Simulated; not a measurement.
# Dielectric response of CdO (001) films, part 3 of 5

Wanted: ε of rocksalt CdO (001) by finite fields on slabs, and the band edges against the vacuum where run.

Plane-wave DFT, PBE, built-in PAW.

So far. Step 8 (Relaxing in the field, 6 atoms, field -0.05 V/Å): The dipole is -0.0231 e·Å. Step 9 (Response with the atoms relaxed, 6 atoms, units 3): The induced dipole is that of a conductor 7.56 Å thick.

### 10. Relaxing the film, 10 atoms, units 5

This step: plane-wave DFT, PBE, built-in PAW.

System of this step: CdO (001), 5 units. The cell holds 10 atoms: 5 Cd and 5 O. Its edges and angles: a = 3.323 Å, b = 3.323 Å, c = 27.400 Å, α = 90.0°, β = 90.0°, γ = 90.0°. It derives from CdO (rocksalt CdO). Vacuum lies along c.

The next thickness, treated alike, so that differences show the interior and the faces cancel.

input.yaml

```yaml
crystal:
  lattice:
    - [3.32340187, 0.0, 0.0]
    - [0.0, 3.32340187, 0.0]
    - [0.0, 0.0, 27.4]
  atoms:
    - { symbol: Cd, position: [0.5, 0.5, 0.3284671533] }
    - { symbol: O, position: [0.0, 0.0, 0.3284671533] }
    - { symbol: Cd, position: [0.0, 0.0, 0.4142335766] }
    - { symbol: O, position: [0.5, 0.5, 0.4142335766] }
    - { symbol: Cd, position: [0.5, 0.5, 0.5] }
    - { symbol: O, position: [0.0, 0.0, 0.5] }
    - { symbol: Cd, position: [0.0, 0.0, 0.5857664234] }
    - { symbol: O, position: [0.5, 0.5, 0.5857664234] }
    - { symbol: Cd, position: [0.5, 0.5, 0.6715328467] }
    - { symbol: O, position: [0.0, 0.0, 0.6715328467] }
kpoints:
  mp_grid: { grid: [10, 10, 1] }
hamiltonian:
  xc: pbe
scf:
  occupations: { method: fermi_dirac, width: 0.03 }
  convergence: { dr2_threshold: 1.0e-09 }
efield:
  axis: 3
  dipole_correction: true
  ramp_position: 0.97
  ramp_width: 0.06
relax:
  f_tol: 0.003
  max_steps: 100
output:
  write_potential: true
  write_density: true
  volumetric_format: npy
```

The run is started by

```
$ dft run input.yaml --threads 4 --pin off --max-ram 8192MiB --backend cpu --events-out ev --progress --plain --runs-dir out
```

Numbers of over 12 decimals in the logs are rounded to 6 here.

Log:

```text
[...]
Crystal: 10 atoms, lattice volume = 302.633 Å³
Basis set: ecut = 420 eV, 5955 PW (Γ), exchange–correlation on 48×48×384 points (8 copies of the dense FFT grid, shifted against one another)
Bands: 78, of which v1, the nominal top of the filled ones, is band 65 counted from 1 (64 counted from 0)
Symmetry: 8 space group operations
k-points: 21 of 100
[...]
- { symbol: Cd, position: [0, 0.0, 0.411463] }
    - { symbol: O, position: [0.500000, 0.500000, 0.411625] }
    - { symbol: Cd, position: [0.500000, 0.500000, 0.500000] }
    - { symbol: O, position: [0, 0.0, 0.500000] }
    - { symbol: Cd, position: [0, 0.0, 0.588537] }
    - { symbol: O, position: [0.500000, 0.500000, 0.588375] }
    - { symbol: Cd, position: [0.500000, 0.500000, 0.676084] }
    - { symbol: O, position: [0, 0.0, 0.676558] }
[key lines of the parts left out:]
SCF converged after 6 iterations
Free energy (F): -44106.502928 eV
Fermi energy:    2.737116 eV
Dipole field:    D = 0.000000 V/Å  (p = 0.000000 e·Å, saw-weighted, corrected)
Work function:   Φ+ = 4.7804 eV   Φ− = 4.7804 eV
```

Elapsed: 58 s, on 4 threads of Arm Neoverse V1, shared host; peak memory 1 GiB; 3.8 min of CPU time.

The steps of the relaxation:

| step | energy less that of the first step (eV) | largest force component (eV/Å) |
| --- | --- | --- |
| 1 | 0.0000 | 0.2014 |
| 2 | -0.0411 | 0.0602 |
| 3 | -0.0478 | 0.0093 |
| 4 | -0.0479 | 0.0043 |
| 5 | -0.0479 | 0.0001 |

The run keeps the 8 symmetry operations that it works with, so distortions that break them were not tested.

The atoms that moved most (Å):

| atom | dx | dy | dz | length |
| --- | --- | --- | --- | --- |
| O2 | 0.000 | 0.000 | -0.138 | 0.138 |
| O10 | 0.000 | 0.000 | 0.138 | 0.138 |
| Cd9 | 0.000 | 0.000 | 0.125 | 0.125 |
| Cd1 | 0.000 | 0.000 | -0.125 | 0.125 |
| Cd3 | 0.000 | 0.000 | -0.076 | 0.076 |
| Cd7 | 0.000 | 0.000 | 0.076 | 0.076 |
| O8 | 0.000 | 0.000 | 0.071 | 0.071 |
| O4 | 0.000 | 0.000 | -0.071 | 0.071 |

The relaxation took 5 steps and lowered the energy by 0.048 eV; the largest force on the free atoms ends at 7.4e-5 eV/Å.

The work function of the upper face is 4.78 eV.

### 11. The relaxed film, single point, 10 atoms, units 5

The next thickness, treated alike, so that differences show the interior and the faces cancel.

input.yaml, the sections that differ from step 10:

```yaml
crystal:
  lattice:
    - [3.32340187, 0.0, 0.0]
    - [0.0, 3.32340187, 0.0]
    - [0.0, 0.0, 27.4]
  atoms:
    - { symbol: Cd, position: [0.5, 0.5, 0.3239163349] }
    - { symbol: O, position: [0.0, 0.0, 0.3234418696] }
    - { symbol: Cd, position: [0.0, 0.0, 0.4114629939] }
    - { symbol: O, position: [0.5, 0.5, 0.4116252043] }
    - { symbol: Cd, position: [0.5, 0.5, 0.5000000096] }
    - { symbol: O, position: [0.0, 0.0, 0.4999999919] }
    - { symbol: Cd, position: [0.0, 0.0, 0.5885369916] }
    - { symbol: O, position: [0.5, 0.5, 0.5883748075] }
    - { symbol: Cd, position: [0.5, 0.5, 0.6760836726] }
    - { symbol: O, position: [0.0, 0.0, 0.676558124] }
output:
  eigenvalues: true
  write_potential: true
  write_density: true
  volumetric_format: npy
  elf: true
# kpoints, hamiltonian, scf, efield: as in step 10
# relax: removed
```

Log:

```text
[...]
Crystal: 10 atoms, lattice volume = 302.633 Å³
Basis set: ecut = 420 eV, 5955 PW (Γ)
Bands: 78, of which v1, the nominal top of the filled ones, is band 65 counted from 1 (64 counted from 0)
Symmetry: 8 space group operations
k-points: 21 of 100
[...]
k-point 0: bands = [... 61 lower, 1.2354, 1.2354, 1.3145, 1.3145, 2.4143, 3.3433, 4.6818, 5.9615, ... 9 higher]
  k-point 1: bands = [... 61 lower, 1.3878, 1.4633, 1.5002, 1.5488, 3.0917, 3.6781, 4.8457, 6.1019, ... 9 higher]
  k-point 2: bands = [... 61 lower, 1.7473, 1.7739, 1.8375, 1.8936, 4.2014, 4.4791, 5.2886, 6.4419, ... 9 higher]
  k-point 20: bands = [... 61 lower, 0.7118, 0.7568, 1.2333, 1.2416, 6.0173, 6.1994, 6.9163, 7.4710, ... 9 higher]
[key lines of the parts left out:]
SCF converged after 8 iterations
Free energy (F): -44106.502620 eV
Fermi energy:    2.737173 eV
Dipole field:    D = 0.000003 V/Å  (p = 0.000005 e·Å, saw-weighted, corrected)
Work function:   Φ+ = 4.7803 eV   Φ− = 4.7804 eV
```

The job ended after 18 s (4 threads; peak memory 1.1 GiB; 71 s of CPU time).

The work function of the upper face is 4.78 eV.

### 12. Single point, 10 atoms, units 5, field 0.1 V/Å

input.yaml: that of step 11 with these lines changed.

```diff
@@ -22,3 +22,3 @@
   occupations: { method: fermi_dirac, width: 0.03 }
-  convergence: { dr2_threshold: 1.0e-09 }
+  convergence: { dr2_threshold: 1.0e-10 }
 efield:
@@ -28,4 +28,4 @@
   ramp_width: 0.06
+  amplitude: 0.1
 output:
-  eigenvalues: true
   write_potential: true
@@ -33,2 +33 @@
   volumetric_format: npy
-  elf: true
```

Log:

```text
[...]
Crystal: 10 atoms, lattice volume = 302.633 Å³
Basis set: ecut = 420 eV, 5955 PW (Γ)
Bands: 78, of which v1, the nominal top of the filled ones, is band 65 counted from 1 (64 counted from 0)
Symmetry: 8 space group operations
k-points: 21 of 100
[...]
k-point 0: bands = [... 61 lower, 1.2343, 1.2343, 1.3177, 1.3177, 2.4134, 3.3432, 4.6815, 5.9600, ... 9 higher]
  k-point 1: bands = [... 61 lower, 1.3867, 1.4665, 1.4998, 1.5511, 3.0902, 3.6782, 4.8455, 6.1002, ... 9 higher]
  k-point 2: bands = [... 61 lower, 1.7485, 1.7729, 1.8411, 1.8950, 4.1978, 4.4803, 5.2886, 6.4400, ... 9 higher]
  k-point 20: bands = [... 61 lower, 0.7133, 0.7585, 1.2077, 1.2654, 6.0094, 6.2054, 6.9169, 7.4723, ... 9 higher]
[key lines of the parts left out:]
SCF converged after 13 iterations
Free energy (F): -44106.506148 eV
Fermi energy:    2.741401 eV
Dipole field:    D = 0.042151 V/Å  (p = 0.070496 e·Å, saw-weighted, corrected)
```

The job ended after 23 s (4 threads; peak memory 1.1 GiB; 89 s of CPU time).

The dipole is 0.0705 e·Å.

### 13. Atoms held, 10 atoms, units 5, field -0.1 V/Å

input.yaml: that of step 12 with these lines changed.

```diff
@@ -28,3 +28,3 @@
   ramp_width: 0.06
-  amplitude: 0.1
+  amplitude: -0.1
 output:
```

Log:

```text
[...]
Crystal: 10 atoms, lattice volume = 302.633 Å³
Basis set: ecut = 420 eV, 5955 PW (Γ)
Bands: 78, of which v1, the nominal top of the filled ones, is band 65 counted from 1 (64 counted from 0)
Symmetry: 8 space group operations
k-points: 21 of 100
[...]
k-point 0: bands = [... 61 lower, 1.2343, 1.2343, 1.3177, 1.3177, 2.4134, 3.3432, 4.6815, 5.9600, ... 9 higher]
  k-point 1: bands = [... 61 lower, 1.3867, 1.4665, 1.4998, 1.5511, 3.0902, 3.6782, 4.8455, 6.1002, ... 9 higher]
  k-point 2: bands = [... 61 lower, 1.7485, 1.7729, 1.8411, 1.8950, 4.1978, 4.4803, 5.2886, 6.4400, ... 9 higher]
  k-point 20: bands = [... 61 lower, 0.7133, 0.7585, 1.2077, 1.2654, 6.0094, 6.2054, 6.9169, 7.4723, ... 9 higher]
[key lines of the parts left out:]
SCF converged after 13 iterations
Free energy (F): -44106.506148 eV
Fermi energy:    2.741401 eV
Dipole field:    D = -0.042151 V/Å  (p = -0.070496 e·Å, saw-weighted, corrected)
```

The job ended after 22 s (4 threads; peak memory 1.1 GiB).

The dipole is -0.0705 e·Å.

### 14. Response with the atoms held, 10 atoms, units 5

This step: plane-wave DFT, PBE, built-in PAW; response to a field along the normal, atoms held.

Local field over the applied field, running mean. From the potentials at -0.1 and 0.1 V/Å; running mean over 2.35 Å, taken twice. Table of local field over applied field by z:

| z (Å) | local field over applied field |
| --- | --- |
| 4.0 | 0.998 |
| 4.5 | 0.995 |
| 5.0 | 0.986 |
| 5.5 | 0.964 |
| 6.0 | 0.917 |
| 6.5 | 0.833 |
| 7.0 | 0.714 |
| 7.5 | 0.564 |
| 8.0 | 0.406 |
| 8.5 | 0.269 |
| 9.0 | 0.166 |
| 9.5 | 0.104 |
| 10.0 | 0.0747 |
| 10.5 | 0.0642 |
| 11.0 | 0.0591 |
| 11.5 | 0.0549 |
| 12.0 | 0.0505 |
| 12.5 | 0.0470 |
| 13.0 | 0.0452 |
| 13.5 | 0.0447 |
| 14.0 | 0.0447 |
| 14.5 | 0.0454 |
| 15.0 | 0.0475 |
| 15.5 | 0.0514 |
| 16.0 | 0.0558 |
| 16.5 | 0.0600 |
| 17.0 | 0.0656 |
| 17.5 | 0.0787 |
| 18.0 | 0.113 |
| 18.5 | 0.184 |
| 19.0 | 0.293 |
| 19.5 | 0.437 |
| 20.0 | 0.595 |
| 20.5 | 0.740 |
| 21.0 | 0.853 |
| 21.5 | 0.929 |
| 22.0 | 0.970 |
| 22.5 | 0.988 |
| 23.0 | 0.996 |

The induced dipole is that of a conductor 11.55 Å thick.

### 15. Relaxing in the field, 10 atoms, units 5, field 0.05 V/Å

This step: plane-wave DFT, PBE, built-in PAW.

The same pair of relaxations in the field for this thickness.

input.yaml: that of step 13 with these lines changed.

```diff
@@ -28,3 +28,6 @@
   ramp_width: 0.06
-  amplitude: -0.1
+  amplitude: 0.05
+relax:
+  f_tol: 0.0006
+  max_steps: 70
 output:
```

Log:

```text
[...]
Crystal: 10 atoms, lattice volume = 302.633 Å³
Basis set: ecut = 420 eV, 5955 PW (Γ), exchange–correlation on 48×48×384 points (8 copies of the dense FFT grid, shifted against one another)
Bands: 78, of which v1, the nominal top of the filled ones, is band 65 counted from 1 (64 counted from 0)
Symmetry: 8 space group operations
k-points: 21 of 100
[...]
- { symbol: O, position: [0, 0.0, 0.323382] }
    - { symbol: Cd, position: [0, 0.0, 0.411491] }
    - { symbol: O, position: [0.500000, 0.500000, 0.411598] }
    - { symbol: Cd, position: [0.500000, 0.500000, 0.500034] }
    - { symbol: O, position: [0, 0.0, 0.499965] }
    - { symbol: Cd, position: [0, 0.0, 0.588565] }
    - { symbol: O, position: [0.500000, 0.500000, 0.588349] }
    - { symbol: Cd, position: [0.500000, 0.500000, 0.676144] }
    - { symbol: O, position: [0, 0.0, 0.676500] }
[key lines of the parts left out:]
SCF converged after 6 iterations
Free energy (F): -44106.503865 eV
Fermi energy:    2.737188 eV
Dipole field:    D = 0.022416 V/Å  (p = 0.037489 e·Å, saw-weighted, corrected)
```

Run time: 67 s. Hardware: 4 threads; peak memory 0.99 GiB.

No atom moved by 0.005 Å in the relaxation.

The relaxation took 6 steps and lowered the energy by 5.5e-5 eV; the largest force on the free atoms ends at 1.0e-4 eV/Å.

The dipole is 0.0375 e·Å.

### 16. Field on, atoms free, 10 atoms, units 5, field -0.05 V/Å

The opposite sign, again from the field-free geometry; the difference of the two cancels what relaxes without a field.

input.yaml: that of step 15 with these lines changed.

```diff
@@ -28,3 +28,3 @@
   ramp_width: 0.06
-  amplitude: 0.05
+  amplitude: -0.05
 relax:
```

Log:

```text
[...]
Crystal: 10 atoms, lattice volume = 302.633 Å³
Basis set: ecut = 420 eV, 5955 PW (Γ), exchange–correlation on 48×48×384 points (8 copies of the dense FFT grid, shifted against one another)
Bands: 78, of which v1, the nominal top of the filled ones, is band 65 counted from 1 (64 counted from 0)
Symmetry: 8 space group operations
k-points: 21 of 100
[...]
- { symbol: O, position: [0, 0.0, 0.323500] }
    - { symbol: Cd, position: [0, 0.0, 0.411435] }
    - { symbol: O, position: [0.500000, 0.500000, 0.411651] }
    - { symbol: Cd, position: [0.500000, 0.500000, 0.499966] }
    - { symbol: O, position: [0, 0.0, 0.500035] }
    - { symbol: Cd, position: [0, 0.0, 0.588509] }
    - { symbol: O, position: [0.500000, 0.500000, 0.588402] }
    - { symbol: Cd, position: [0.500000, 0.500000, 0.676027] }
    - { symbol: O, position: [0, 0.0, 0.676618] }
[key lines of the parts left out:]
SCF converged after 6 iterations
Free energy (F): -44106.503865 eV
Fermi energy:    2.737188 eV
Dipole field:    D = -0.022416 V/Å  (p = -0.037490 e·Å, saw-weighted, corrected)
```

Elapsed: 68 s, on 4 threads; peak memory 0.99 GiB.

No atom moved by 0.005 Å in the relaxation.

The relaxation took 6 steps and lowered the energy by 5.5e-5 eV; the largest force on the free atoms ends at 1.0e-4 eV/Å.

The dipole is -0.0375 e·Å.

### 17. Response with the atoms relaxed, 10 atoms, units 5

This step: plane-wave DFT, PBE, built-in PAW; response to a field along the normal, atoms relaxed.

Local field over the applied field, running mean. From the potentials at -0.05 and 0.05 V/Å; running mean over 2.35 Å, taken twice. The local field over applied field by z:

| z (Å) | local field over applied field |
| --- | --- |
| 4 | 0.998 |
| 5 | 0.989 |
| 6 | 0.931 |
| 7 | 0.695 |
| 8 | 0.299 |
| 9 | 0.0499 |
| 10 | 0.00187 |
| 11 | 0.0345 |
| 12 | 0.0440 |
| 13 | 0.0204 |
| 14 | 0.0211 |
| 15 | 0.0330 |
| 16 | 0.0385 |
| 17 | 0.0223 |
| 18 | -0.00722 |
| 19 | 0.170 |
| 20 | 0.549 |
| 21 | 0.851 |
| 22 | 0.977 |
| 23 | 0.996 |

The induced dipole is that of a conductor 12.28 Å thick.

### 18. Relaxing the film, 16 atoms, units 8

This step: plane-wave DFT, PBE, built-in PAW.

System of this step: CdO (001), 8 units. The cell holds 16 atoms: 8 Cd and 8 O. Its edges and angles: a = 3.323 Å, b = 3.323 Å, c = 34.450 Å, α = 90.0°, β = 90.0°, γ = 90.0°. It derives from CdO (rocksalt CdO). Vacuum lies along c.

The next thickness, treated alike, so that differences show the interior and the faces cancel.

input.yaml

```yaml
crystal:
  lattice:
    - [3.32340187, 0.0, 0.0]
    - [0.0, 3.32340187, 0.0]
    - [0.0, 0.0, 34.45]
  atoms:
    - { symbol: Cd, position: [0.5, 0.5, 0.2612481858] }
    - { symbol: O, position: [0.0, 0.0, 0.2612481858] }
    - { symbol: Cd, position: [0.0, 0.0, 0.3294629898] }
    - { symbol: O, position: [0.5, 0.5, 0.3294629898] }
    - { symbol: Cd, position: [0.5, 0.5, 0.3976777939] }
    - { symbol: O, position: [0.0, 0.0, 0.3976777939] }
    - { symbol: Cd, position: [0.0, 0.0, 0.465892598] }
    - { symbol: O, position: [0.5, 0.5, 0.465892598] }
    - { symbol: Cd, position: [0.5, 0.5, 0.534107402] }
    - { symbol: O, position: [0.0, 0.0, 0.534107402] }
    - { symbol: Cd, position: [0.0, 0.0, 0.6023222061] }
    - { symbol: O, position: [0.5, 0.5, 0.6023222061] }
    - { symbol: Cd, position: [0.5, 0.5, 0.6705370102] }
    - { symbol: O, position: [0.0, 0.0, 0.6705370102] }
    - { symbol: Cd, position: [0.0, 0.0, 0.7387518142] }
    - { symbol: O, position: [0.5, 0.5, 0.7387518142] }
kpoints:
  mp_grid: { grid: [10, 10, 1] }
hamiltonian:
  xc: pbe
scf:
  occupations: { method: fermi_dirac, width: 0.03 }
  convergence: { dr2_threshold: 1.0e-09 }
efield:
  axis: 3
  dipole_correction: true
  ramp_position: 0.97
  ramp_width: 0.06
relax:
  f_tol: 0.003
  max_steps: 100
output:
  write_potential: true
  write_density: true
  volumetric_format: npy
```

Log:

```text
[...]
Crystal: 16 atoms, lattice volume = 380.500 Å³
Basis set: ecut = 420 eV, 7507 PW (Γ), exchange–correlation on 48×48×480 points (8 copies of the dense FFT grid, shifted against one another)
Bands: 125, of which v1, the nominal top of the filled ones, is band 104 counted from 1 (103 counted from 0)
Symmetry: 8 space group operations
k-points: 21 of 100
[...]
- { symbol: O, position: [0.5, 0.5, 0.464834] }
    - { symbol: Cd, position: [0.5, 0.5, 0.535180] }
    - { symbol: O, position: [0, 0.0, 0.535166] }
    - { symbol: Cd, position: [0, 0.0, 0.605514] }
    - { symbol: O, position: [0.5, 0.5, 0.605526] }
    - { symbol: Cd, position: [0.5, 0.5, 0.675929] }
    - { symbol: O, position: [0, 0.0, 0.675793] }
    - { symbol: Cd, position: [0, 0.0, 0.745532] }
    - { symbol: O, position: [0.5, 0.5, 0.745933] }
[key lines of the parts left out:]
SCF converged after 6 iterations
Free energy (F): -70570.806004 eV
Fermi energy:    4.799350 eV
Dipole field:    D = -0.000000 V/Å  (p = -0.000000 e·Å, saw-weighted, corrected)
Work function:   Φ+ = 4.7592 eV   Φ− = 4.7592 eV
```

The job ended after 2.8 min (4 threads; peak memory 1.6 GiB).

Step by step:

| step | energy less that of the first step (eV) | largest force component (eV/Å) |
| --- | --- | --- |
| 1 | 0.0000 | 0.2040 |
| 2 | -0.0741 | 0.0617 |
| 3 | -0.0902 | 0.0149 |
| 4 | -0.0903 | 0.0091 |
| 5 | -0.0904 | 0.0002 |

Forces are held to the 8 operations that the run works with; a distortion that breaks them can't arise in this run.

The atoms that moved most (Å):

| atom | dx | dy | dz | length |
| --- | --- | --- | --- | --- |
| O16 | 0.000 | 0.000 | 0.247 | 0.247 |
| O2 | 0.000 | 0.000 | -0.247 | 0.247 |
| Cd15 | 0.000 | 0.000 | 0.234 | 0.234 |
| Cd1 | 0.000 | 0.000 | -0.234 | 0.234 |
| Cd3 | 0.000 | 0.000 | -0.186 | 0.186 |
| Cd13 | 0.000 | 0.000 | 0.186 | 0.186 |
| O14 | 0.000 | 0.000 | 0.181 | 0.181 |
| O4 | 0.000 | 0.000 | -0.181 | 0.181 |

Running mean over 2.35 Å of the planar mean; the ramp of the sawtooth is left out. Table of electron's electrostatic potential energy less the Fermi level by z:

| z (Å) | electron's electrostatic potential energy less the Fermi level (eV) |
| --- | --- |
| 4 | 4.76 |
| 5 | 4.76 |
| 6 | 4.70 |
| 7 | 3.61 |
| 8 | -1.90 |
| 9 | -3.63 |
| 10 | -3.40 |
| 11 | -3.62 |
| 12 | -3.32 |
| 13 | -3.46 |
| 14 | -3.55 |
| 15 | -3.26 |
| 16 | -3.62 |
| 17 | -3.27 |
| 18 | -3.54 |
| 19 | -3.48 |
| 20 | -3.33 |
| 21 | -3.61 |
| 22 | -3.22 |
| 23 | -3.58 |
| 24 | -3.50 |
| 25 | -3.56 |
| 26 | -3.25 |
| 27 | 1.38 |
| 28 | 4.54 |
| 29 | 4.75 |
| 30 | 4.76 |
| 31 | 4.76 |

The relaxation took 5 steps and lowered the energy by 0.090 eV; the largest force on the free atoms ends at 2.2e-4 eV/Å.

The work function of the upper face is 4.76 eV.

### 19. Side by side

Times are for 4 threads of Arm Neoverse V1, shared host. The runs compared:

| no. | units | work function, upper face (eV) | time | memory (GiB) |
| --- | --- | --- | --- | --- |
| 1 | 3 | 4.807 | 26 s | 0.67 |
| 2 | 5 | 4.780 | 58 s | 1.0 |
| 3 | 8 | 4.759 | 2.8 min | 1.6 |

The valence density, planar mean (3) oscillates, so the rows of the table below give means over windows of 1 Å about each position, cut where the curve ends. Its maxima inside the range that stand out by 2 % of the span (Å: e/Å³): 8.9: 2.48, 11.3: 2.49, 13.8: 2.48. Its minima: 10.2: 0.131, 12.5: 0.131.

The runs together. Valence density, planar mean against z; means over each step:

| z (Å) | 3 (e/Å³) | 5 (e/Å³) | 8 (e/Å³) |
| --- | --- | --- | --- |
| 5 | 3.2e-5 | 3.9e-5 | 5.3e-5 |
| 6 | 5.2e-4 | 6.4e-4 | 8.7e-4 |
| 7 | 0.00928 | 0.0118 | 0.0167 |
| 8 | 0.302 | 0.404 | 0.580 |
| 9 | 1.84 | 1.78 | 1.66 |
| 10 | 0.259 | 0.239 | 0.228 |
| 11 | 1.48 | 1.60 | 1.76 |
| 12 | 0.814 | 0.670 | 0.478 |
| 13 | 0.610 | 0.719 | 0.944 |
| 14 | 1.65 | 1.56 | 1.35 |
| 15 | 0.0954 | 0.238 | 0.294 |
| 16 | 0.00382 | 1.78 | 1.83 |
| 17 | 2.2e-4 | 0.439 | 0.318 |
| 18 | 1.4e-5 | 1.08 | 1.28 |
| 19 | 0 | 1.20 | 1.01 |
| 20 | 0 | 0.0434 | 0.458 |
| 21 | 0 | 0.00200 | 1.77 |
| 22 | 0 | 1.2e-4 | 0.233 |

[end of part 3 of 5]

[Logs are printed without paths, hosts, clocks, repeated set-up lines and the standing remarks that a program may print on its own settings, such as how far it seeks lower states.]

[Hosts, paths, dates, database ids (printed as entryN), source tags and the programs' standing remarks are cut or masked in the printed files.]

[Maps of the electrostatic potential energy from the program leave out the sawtooth potential of an applied field or a dipole correction, so their vacuum need not be flat; planar profiles and work functions include it.]
